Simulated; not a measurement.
Entries from a set of simulations; values are calculated unless marked as measured.

```xyz
6
Lattice="2.591 0.000 0.000 -1.296 2.244 0.000 0.000 0.000 45.434" Properties=species:S:1:pos:R:3 subject="The 1T-VF2 bilayer (AA) between two gates" method="plane-wave DFT, LDA, built-in PAW (and 1 further level or step)" program="unnamed code" settings_of_one_run="cutoff 420 eV, 42×42×1 k-mesh, Fermi-Dirac occupations, smearing width 0.05 eV, 2 layers, stack 1T-VF2 bilayer (AA), gates two, alike, added electrons 0, PAW set soft 2, distance from the layer to a gate 4.5 Å" cost="12 runs, 26 min in all on 4 threads of Arm Neoverse V1, shared host (the runs of this entry)" notes="The program’s warnings: xc potential rough in thin density. The first relaxation ran with spin and lost its moment, and the later runs have none; other magnetic states were not tried." gap_with_uncharged_gates="none" gate_voltage_at_10x1e13_holes_per_cm2="-3.84 V" gate_voltage_at_10x1e13_electrons_per_cm2="+3.81 V" total_capacitance_near_6p5x1e13_holes_per_cm2="4.17 µF/cm²"
F     1.296    0.748   18.800
V     0.000    0.000   20.137
F     0.000    1.496   21.474
F     1.296    0.748   23.960
V     0.000    0.000   25.297
F     0.000    1.496   26.634
```

[Logs are printed without paths, hosts, clocks, repeated set-up lines and the standing remarks that a program may print on its own settings, such as how far it seeks lower states.]

[Hosts, paths, dates, database ids (printed as entryN), source tags and the programs' standing remarks are cut or masked in the printed files.]

[Maps of the electrostatic potential energy from the program leave out the sawtooth potential of an applied field or a dipole correction, so their vacuum need not be flat; planar profiles and work functions include it.]
